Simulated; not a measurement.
# Simulated STM of 1T-MnBr2, 2 layers, AB

What would an STM show on 1T-MnBr2, 2 layers, AB at several biases?

Calculated with an electronic-structure code; plane-wave DFT, r2SCAN-D4, built-in PAW, in the first sound run; inputs show where later runs differ.

Most raw output is cut from this account.

## Step 1: Set-up

The cell holds 6 atoms: 4 Br and 2 Mn. Cell: a = 3.534 Å, b = 3.534 Å, c = 49.553 Å, α = 90.0°, β = 90.0°, γ = 120.0°. Vacuum lies along c.

Structure file:

```cif
data_structure
_symmetry_space_group_name_H-M 'P 1'
_symmetry_Int_Tables_number 1
_cell_length_a 3.5344
_cell_length_b 3.5344
_cell_length_c 49.5534
_cell_angle_alpha 90.000
_cell_angle_beta 90.000
_cell_angle_gamma 120.000
_cell_volume 536.07
loop_
_atom_site_label
_atom_site_type_symbol
_atom_site_fract_x
_atom_site_fract_y
_atom_site_fract_z
_atom_site_occupancy
Br1 Br 0.66667 0.33333 0.40663 1
Mn2 Mn 0.00000 0.00000 0.43717 1
Br3 Br 0.33333 0.66667 0.46771 1
Br4 Br 0.00000 0.00000 0.53229 1
Mn5 Mn 0.33333 0.66667 0.56283 1
Br6 Br 0.66667 0.33333 0.59337 1
```

## Step 2: Relaxing the slab

The starting cell is a guess, so the in-plane lattice and the atoms are relaxed first, with the slab cut off from its images along the normal.

File input.yaml:

```yaml
crystal:
  lattice:
    - [3.534353, 0.0, 0.0]
    - [-1.7671765, 3.0608394839, 0.0]
    - [0.0, 0.0, 49.5534374226]
  atoms:
    - { symbol: Br, position: [0.6666666667, 0.3333333333, 0.4066317303] }
    - { symbol: Mn, position: [0.0, 0.0, 0.4371716773], spin: 4.0 }
    - { symbol: Br, position: [0.3333333333, 0.6666666667, 0.4677116244] }
    - { symbol: Br, position: [0.0, 0.0, 0.5322883756] }
    - { symbol: Mn, position: [0.3333333333, 0.6666666667, 0.5628283227], spin: 4.0 }
    - { symbol: Br, position: [0.6666666667, 0.3333333333, 0.5933682697] }
  periodic: [true, true, false]
magnetization:
  spin_polarized: true
kpoints:
  mp_grid: { grid: [9, 9, 1] }
hamiltonian:
  xc: r2scan
  dispersion: d4
scf:
  occupations: { method: fermi_dirac, width: 0.05 }
  convergence: { dr2_threshold: 1.0e-09 }
relax:
  f_tol: 0.015
  max_steps: 90
  cell: {}
output:
  write_potential: true
  write_density: true
  volumetric_format: npy
```

The run is started by

```sh
$ dft run input.yaml --threads 4 --pin off --max-ram 12288MiB --backend cpu --events-out ev --progress --plain --runs-dir out
```

Elapsed: 2.9 min, on 4 threads of Arm Neoverse V2, shared host; peak memory 2.8 GiB.

The steps of the relaxation:

| step | energy less that of the first step (eV) | largest force component (eV/Å) | volume (Å³) |
| --- | --- | --- | --- |
| 1 | 0.0000 | 1.1310 | 536.07 |
| 2 | -0.7677 | 0.1226 | 588.57 |
| 3 | -0.8737 | 0.2308 | 631.95 |
| 4 | -0.8883 | 0.0430 | 636.10 |
| 5 | -0.8890 | 0.0006 | 635.40 |
| 6* | -0.8991 | 0.0012 | 635.40 |

Relaxation steps marked * repeat the geometry before them on a plane-wave basis chosen anew for their cell, so energy and pressure can jump there.

Forces are held to the 12 operations that the run works with; a distortion that breaks them can't arise in this run.

| cell as run | before | after | change |
| --- | --- | --- | --- |
| a (Å) | 3.534 | 3.848 | +8.9 % |
| b (Å) | 3.534 | 3.848 | +8.9 % |

The atoms that moved most (Å, along periodic axes as changes of fractional coordinates times the final cell, across vacuum about the mean position):

| atom | dx | dy | dz | length |
| --- | --- | --- | --- | --- |
| Br3 | 0.000 | 0.000 | -0.058 | 0.058 |
| Br4 | 0.000 | 0.000 | 0.058 | 0.058 |
| Br1 | 0.000 | 0.000 | -0.056 | 0.056 |
| Br6 | 0.000 | 0.000 | 0.056 | 0.056 |
| Mn5 | 0.000 | 0.000 | 0.055 | 0.055 |
| Mn2 | 0.000 | 0.000 | -0.055 | 0.055 |

The relaxed structure:

```xyz
6
Lattice="3.8479 0.0000 0.0000 -1.9239 3.3324 0.0000 0.0000 0.0000 49.5534" Properties=species:S:1:pos:R:3
Br    1.9239    1.1108   20.0945
Mn    0.0000    0.0000   21.6083
Br    0.0000    2.2216   23.1192
Br    0.0000    0.0000   26.4342
Mn    0.0000    2.2216   27.9451
Br    1.9239    1.1108   29.4590
```

Numbers from this step:

```
total moment      : 10.000 μB
site moments      : 0.08952, 4.515, 0.09008, 0.09008, 4.515, 0.08952 μB
gap on the k-mesh : 2.579 eV
```

Site moment by atom:

| atom | site moment (μB) |
| --- | --- |
| Br1 | 0.09 |
| Mn2 | 4.52 |
| Br3 | 0.09 |
| Br4 | 0.09 |
| Mn5 | 4.52 |
| Br6 | 0.09 |

The lattice constant a goes from 3.534 to 3.848 Å.

## Step 3: Band densities for the images

This step: plane-wave DFT, r2SCAN-D4, built-in PAW; Tersoff-Hamann images.

In the Tersoff-Hamann model the current follows the density of the states between the Fermi level and the bias, at the tip's place. That density is a faint tail, so the mesh is dense, empty bands are added and converged tightly, and narrow windows give the spectrum.

The cell differs from the one that the last finished run ended in (c 49.553 → 26.365 Å).

File input.yaml:

```yaml
crystal:
  lattice:
    - [3.8478899743, 0.0, 0.0]
    - [-1.9239449871, 3.3323704687, 0.0]
    - [0.0, 0.0, 26.3645076139]
  atoms:
    - { symbol: Br, position: [0.6666666667, 0.3333333333, 0.3224031385], spin: 0.09 }
    - { symbol: Mn, position: [0.0, 0.0, 0.3798227703], spin: 4.52 }
    - { symbol: Br, position: [0.3333333333, 0.6666666667, 0.4371309956], spin: 0.09 }
    - { symbol: Br, position: [0.0, 0.0, 0.5628690044], spin: 0.09 }
    - { symbol: Mn, position: [0.3333333333, 0.6666666667, 0.6201772297], spin: 4.52 }
    - { symbol: Br, position: [0.6666666667, 0.3333333333, 0.6775968615], spin: 0.09 }
magnetization:
  spin_polarized: true
kpoints:
  mp_grid: { grid: [18, 18, 1] }
hamiltonian:
  xc: r2scan
  dispersion: d4
scf:
  occupations: { method: fermi_dirac, width: 0.05 }
  convergence: { dr2_threshold: 1.0e-09 }
  n_extra_bands: 13
efield:
  axis: 3
  dipole_correction: true
  ramp_position: 0.97
  ramp_width: 0.06
output:
  band_densities:
    - { e_range: [-0.8, 0] }
    - { e_range: [-2.0, 0] }
    - { e_range: [-3.0, 0] }
    - { e_range: [0, 0.8] }
    - { e_range: [0, 2.0] }
    - { e_range: [0, 3.0] }
    - { e_range: [-3.0, -2.8] }
    - { e_range: [-2.8, -2.6] }
    - { e_range: [-2.6, -2.4] }
    - { e_range: [-2.4, -2.2] }
    - { e_range: [-2.2, -2.0] }
    - { e_range: [-2.0, -1.8] }
    - { e_range: [-1.8, -1.6] }
    - { e_range: [-1.6, -1.4] }
    - { e_range: [-1.4, -1.2] }
    - { e_range: [-1.2, -1.0] }
    - { e_range: [-1.0, -0.8] }
    - { e_range: [-0.8, -0.6] }
    - { e_range: [-0.6, -0.4] }
    - { e_range: [-0.4, -0.2] }
    - { e_range: [-0.2, 0.0] }
    - { e_range: [0.0, 0.2] }
    - { e_range: [0.2, 0.4] }
    - { e_range: [0.4, 0.6] }
    - { e_range: [0.6, 0.8] }
    - { e_range: [0.8, 1.0] }
    - { e_range: [1.0, 1.2] }
    - { e_range: [1.2, 1.4] }
    - { e_range: [1.4, 1.6] }
    - { e_range: [1.6, 1.8] }
    - { e_range: [1.8, 2.0] }
    - { e_range: [2.0, 2.2] }
    - { e_range: [2.2, 2.4] }
    - { e_range: [2.4, 2.6] }
    - { e_range: [2.6, 2.8] }
    - { e_range: [2.8, 3.0] }
  band_residual_tolerance: 0.0001
  dos: { projected: true, e_range: [-5, 4] }
  write_potential: true
  write_density: true
  volumetric_format: npy
```

Wall time 2 min (4 threads); peak memory 2.3 GiB.

This step gave:

| Quantity | Value |
| --- | --- |
| site moments | 0.08930, 4.515, 0.08842, -0.08842, -4.515, -0.08930 μB |
| gap on the k-mesh | 2.619 eV |
| dipole along the normal | -3.82e-7 e·Å |
| decay constant at -2 V | 1.512 Å⁻¹ |
| decay constant at -3 V | 1.505 Å⁻¹ |
| decay constant at +2 V | 1.104 Å⁻¹ |
| decay constant at +3 V | 0.9364 Å⁻¹ |
| ionisation energy, upper face | 6.499 eV |
| electron affinity, upper face | 3.880 eV |

Tip height over the top atom over a1 and a2. Constant current at the density 5.016e-05 e/Å^3, sample bias +2 V, tip polarisation 0.4 along the up spin.

Ten even steps from '0' (1.87 Å) to '9' (2.81 Å), each cell a mean:
```
001123344556666666655443321100
111223344555555555544433221111
222233344455555554443332222222
333333444444444444443333333333
444444444444444444444444444444
544444444444444444444555555555
555544444444444444555666666666
665554444444444555566677777766
666554444444455566677788887777
766554444444555667788888888877
766554444445566777888999988887
765544444455667788999999998887
665544444456677889999999998887
655444444556778899999999998877
654433344566788999999999988776
544333345567788999999999988766
433223345667888999999998887665
322223345667888999999988776654
221123445667788899988887765543
111123445667788888888776654332
000123345667777777777665543211
000123345566677777666554432100
```
Columns: a1 from 0 to 0.967; rows upwards: a2 from 0 to 0.967.

Tip height over the top atom over a1 and a2. Constant current at the density 1.199e-06 e/Å^3, sample bias +2 V.

Ten even steps from '_' (3.87 Å) to '@' (4.13 Å), each cell a mean:
```
--------------------====================--------------------
------------------------------------------------------------
----------::::::::::::::::::::::::::::::::::----------------
--------::::::::....................::::::::----------====--
==------::::........__________......::::::------============
==------::......______________....::::----======++++++++====
====----::....________________..::::----====++++++++++++++++
====----::....______________..::::--====++++************++++
++==----::....__________....::----==++++****##########****++
++==----::....________....::--====++**######%%%%%%%%####****
++==----::......__....::::--==++****####%%%%%%%%%%%%%%##****
++==----::..........::----==++**####%%%%@@@@@@@@@@%%%%##****
++==----::::....::::--====++**####%%@@@@@@@@@@@@@@%%%%##****
++==----::::::::::--====++**##%%%%@@@@@@@@@@@@@@@@%%%%##**++
====----::::::----==++++**####%%@@@@@@@@@@@@@@@@%%%%####**++
==------::------====++**####%%%%@@@@@@@@@@@@@@@@%%####**++++
==------------====++****####%%%%@@@@@@@@@@@@%%%%####****++==
------------====++++****####%%%%%%@@@@%%%%%%%%####****++====
------------====++++****######%%%%%%%%%%%%####****++++====--
------------====++++******################****++++++====----
------------======++++++******************++++++======------
--------------========++++++++++++++++++++========----------
```
Columns: a1 from 0 to 0.967; rows upwards: a2 from 0 to 0.967.

Tip height over the top atom over a1 and a2. Constant current at the density 1.743e-05 e/Å^3, sample bias +3 V.

Values in Å, 12 rows by 16 columns, each cell a mean:
```
3.980 3.981 3.983 3.986 3.988 3.991 3.993 3.994 3.993 3.992 3.990 3.988 3.985 3.983 3.981 3.980
3.984 3.983 3.982 3.981 3.980 3.979 3.979 3.979 3.979 3.980 3.981 3.982 3.983 3.984 3.985 3.985
3.990 3.986 3.980 3.975 3.971 3.968 3.967 3.968 3.972 3.976 3.981 3.987 3.991 3.994 3.994 3.993
3.996 3.988 3.979 3.972 3.966 3.963 3.964 3.968 3.975 3.983 3.991 3.999 4.004 4.007 4.006 4.002
4.001 3.989 3.979 3.970 3.965 3.964 3.968 3.976 3.987 3.999 4.009 4.017 4.021 4.022 4.018 4.011
4.003 3.990 3.979 3.971 3.968 3.971 3.979 3.991 4.004 4.016 4.026 4.033 4.035 4.033 4.026 4.016
4.002 3.989 3.980 3.975 3.976 3.983 3.994 4.008 4.022 4.034 4.042 4.046 4.045 4.039 4.029 4.016
3.998 3.987 3.981 3.980 3.985 3.995 4.008 4.022 4.034 4.044 4.049 4.050 4.046 4.038 4.026 4.012
3.992 3.985 3.983 3.986 3.993 4.005 4.018 4.030 4.041 4.047 4.049 4.047 4.040 4.030 4.017 4.004
3.987 3.983 3.984 3.989 3.999 4.010 4.021 4.031 4.038 4.042 4.041 4.036 4.028 4.017 4.006 3.995
3.982 3.981 3.985 3.991 4.000 4.009 4.017 4.024 4.027 4.028 4.025 4.019 4.011 4.002 3.993 3.986
3.979 3.981 3.985 3.990 3.996 4.002 4.007 4.011 4.012 4.011 4.007 4.002 3.996 3.990 3.985 3.981
```
Columns: a1 from 0 to 0.967; rows upwards: a2 from 0 to 0.967.

Tip height over the top atom over a1 and a2. Constant current at the density 8.174e-05 e/Å^3, sample bias -2 V, tip polarisation 0.4 along the up spin.

Ten even steps from '_' (2.13 Å) to '@' (2.77 Å), each cell a mean:
```
______....::----======++++++++++++++++====----::::....______
__........::::------==================----::::::........____
........::::::::::------------------::::::::::::............
::::::::::::::::::::::::::::::::::::::::::::::::::::::::::::
------::::::........................::::::------------------
====----::::....____________......::::----========++++++====
++====----::....____________..::::----==++++++++********++++
++++====--::..____________..::----==++++********####********
**++====--::..________....::--==++++****##################**
**++++==--::....____..::::--==++****####%%%%%%%%%%%%%%######
**++++==--::........::----==++**####%%%%%%%%@@@@%%%%%%%%####
**++====--::......::--==++++**####%%%%@@@@@@@@@@@@@@%%%%####
**++==--::::::::::--==++++**##%%%%%%@@@@@@@@@@@@@@@@%%%%####
++++==--::::::::--====++**##%%%%@@@@@@@@@@@@@@@@@@@@%%%%##**
++==--::::::::----==++**####%%%%@@@@@@@@@@@@@@@@@@%%%%##****
==----::::::::--==++****##%%%%@@@@@@@@@@@@@@@@@@%%%%####**++
----::::::::----==++**####%%%%@@@@@@@@@@@@@@@@%%%%####**++==
::::......::--==++++**####%%%%%%@@@@@@@@@@%%%%%%####**++==--
::........::--==++++**####%%%%%%%%%%%%%%%%%%####****++==--::
..____....::--==++++****####%%%%%%%%%%######****++====--::..
______....::--====++******##############****++++==----::..__
______....::----==++++******************++++====--::::..____
```
Columns: a1 from 0 to 0.967; rows upwards: a2 from 0 to 0.967.

Density over a1 and a2. Constant height 4 Å over the top atom, sample bias -3 V, tip polarisation 0.4 along the up spin.

Ten even steps from '0' (1.39 × 1e-6 e/Å³) to '9' (2.95 × 1e-6 e/Å³), each cell a mean:
```
000001112222333333222111000000
000000111122222222211110000000
000001111111111111111100000000
111111100000001111111111111111
111111000000000000111111111111
221111000000000001111222222222
222111000000000011122333333333
322111000000001112233444444443
332211000000011223345555655544
432211000000112334556667766654
432211000011123445667778777655
432111000112234566788888887655
332111001122345677899999887654
322111111223456778999999887654
321111111234556789999998876543
211100112234567889999998765443
110000112344567889999887654432
100001112345567788888776543321
000001122344566777777655432211
000001122344556666665543321100
000001112334455555544332211000
000001112233444444433222110000
```
Columns: a1 from 0 to 0.967; rows upwards: a2 from 0 to 0.967.

Table of local density of states 4 A over the top atom by energy, zero at the Fermi level of the run, which the smearing sets inside the gap; values in e/(Å³ eV):

| energy (eV) | mean over the cell | over Br (atom 6) | over Mn (atom 5) |
| --- | --- | --- | --- |
| -2.90 | 3.7e-6 | 5.4e-6 | 2.8e-6 |
| -2.70 | 1.7e-6 | 2.4e-6 | 1.3e-6 |
| -2.30 | 0 | 0 | 0 |
| -2.10 | 0 | 0 | 0 |
| -1.70 | 3.5e-6 | 6.7e-6 | 2.4e-6 |
| -1.50 | 5.4e-7 | 9.1e-7 | 3.8e-7 |
| -1.30 | 2.1e-8 | 1.6e-8 | 1.9e-8 |
| -0.90 | 0 | 0 | 0 |
| -0.70 | 0 | 0 | 0 |
| -0.50 | 0 | 0 | 0 |
| -0.10 | 0 | 0 | 0 |
| 0.10 | 0 | 0 | 0 |
| 0.50 | 0 | 0 | 0 |
| 0.70 | 0 | 0 | 0 |
| 0.90 | 0 | 0 | 0 |
| 1.30 | 3.0e-7 | 5.2e-7 | 1.4e-7 |
| 1.50 | 1.2e-6 | 1.7e-6 | 8.7e-7 |
| 1.70 | 1.5e-6 | 2.1e-6 | 1.1e-6 |
| 2.10 | 5.4e-6 | 7.2e-6 | 4.4e-6 |
| 2.30 | 3.2e-6 | 4.3e-6 | 2.8e-6 |
| 2.70 | 2.1e-5 | 2.1e-5 | 1.8e-5 |
| 2.90 | 2.8e-5 | 3.2e-5 | 2.7e-5 |

The spin polarisation of the vacuum states at 4 A by energy, zero at the Fermi level of the run, which the smearing sets inside the gap:

| energy (eV) | mean over the cell | over Br (atom 6) | over Mn (atom 5) |
| --- | --- | --- | --- |
| -2.90 | -0.414 | -0.332 | -0.468 |
| -2.70 | 0.553 | 0.588 | 0.549 |
| -2.30 | - | - | - |
| -2.10 | - | - | - |
| -1.70 | -0.988 | -0.990 | -0.986 |
| -1.50 | -0.985 | -0.986 | -0.982 |
| -1.30 | -0.909 | -0.855 | -0.909 |
| -0.90 | - | - | - |
| -0.70 | - | - | - |
| -0.50 | - | - | - |
| -0.10 | - | - | - |
| 0.10 | - | - | - |
| 0.50 | - | - | - |
| 0.70 | - | - | - |
| 0.90 | - | - | - |
| 1.30 | 0.992 | 0.999 | 0.986 |
| 1.50 | 0.996 | 0.998 | 0.996 |
| 1.70 | 0.988 | 0.990 | 0.987 |
| 2.10 | 0.986 | 0.987 | 0.984 |
| 2.30 | 0.992 | 0.992 | 0.991 |
| 2.70 | 0.641 | 0.642 | 0.602 |
| 2.90 | -0.377 | -0.191 | -0.395 |

States from -3 to 0 eV. The planar mean of the window's density by height over the top atom:

| height over the top atom (Å) | planar mean of the window's density (e/Å³) |
| --- | --- |
| 1.50 | 0.00453 |
| 1.75 | 0.00218 |
| 2.00 | 0.00104 |
| 2.25 | 4.9e-4 |
| 2.50 | 2.3e-4 |
| 2.75 | 1.1e-4 |
| 3.00 | 5.1e-5 |
| 3.25 | 2.4e-5 |
| 3.50 | 1.1e-5 |
| 3.75 | 5.3e-6 |
| 4.00 | 2.5e-6 |
| 4.25 | 1.2e-6 |
| 4.50 | 5.6e-7 |
| 4.75 | 2.6e-7 |
| 5.00 | 1.2e-7 |
| 5.25 | 5.9e-8 |
| 5.50 | 2.8e-8 |
| 5.75 | 1.3e-8 |
| 6.00 | 6.3e-9 |
| 6.25 | 3.0e-9 |
| 6.50 | 1.4e-9 |
| 6.75 | 6.8e-10 |

Projected DOS per atom over height of the atomic layer and energy from the Fermi level. Layers: Br Mn Br Br Mn Br from below.

Ten even steps from '_' (0.00 states/eV) to '@' (4.12 states/eV), each cell a mean:
```
__..____..__
____________
__--____--__
__**____**__
__@@____@@__
__++____++__
__..____..__
____________
____________
____________
____________
____________
____________
::::::::::::
............
____________
::__::::__::
============
++%%++++%%++
------------
............
--==----==--
```
Columns: height of the atomic layer (Å) from 8.5 to 17.9 (not evenly spaced); rows upwards: energy from the Fermi level (eV) from -4.97 to 3.92.

Site moment by atom:

| atom | site moment (μB) |
| --- | --- |
| Br1 | 0.09 |
| Mn2 | 4.51 |
| Br3 | 0.09 |
| Br4 | -0.09 |
| Mn5 | -4.51 |
| Br6 | -0.09 |

Spin density in the ca plane at fractional y = 0.000, with atoms of Mn and Br within 0.2 Å of it.

Ten even steps from '0' (-0.1 e/Å³) to '9' (7.7 e/Å³), each cell a mean:
```
00000000000000000000000363000000000000000000
00000000000000000000000010000000000000000000
00000000000000000000000000000000000000000000
00000000000000000000000000000000000000000000
00000000000000000000000000000000000000000000
00000000000000000000000000000000000000000000
00000000000000000000000000000000000000000000
00000000000000000000000000000000000000000000
00000000000000000000000131000000000000000000
00000000000000000000000595100000000000000000
```
Columns run along c (16.0 Å, from fractional 0.05 to 0.65 of the cell), rows up along a (3.8 Å). Atoms in or near the plane, at fractional coordinates: Mn at (0.38, 0.00), Br at (0.56, 0.00).

(Continued in part 2 of 2.)

[Logs are printed without paths, hosts, clocks, repeated set-up lines and the standing remarks that a program may print on its own settings, such as how far it seeks lower states.]

[Hosts, paths, dates, database ids (printed as entryN), source tags and the programs' standing remarks are cut or masked in the printed files.]
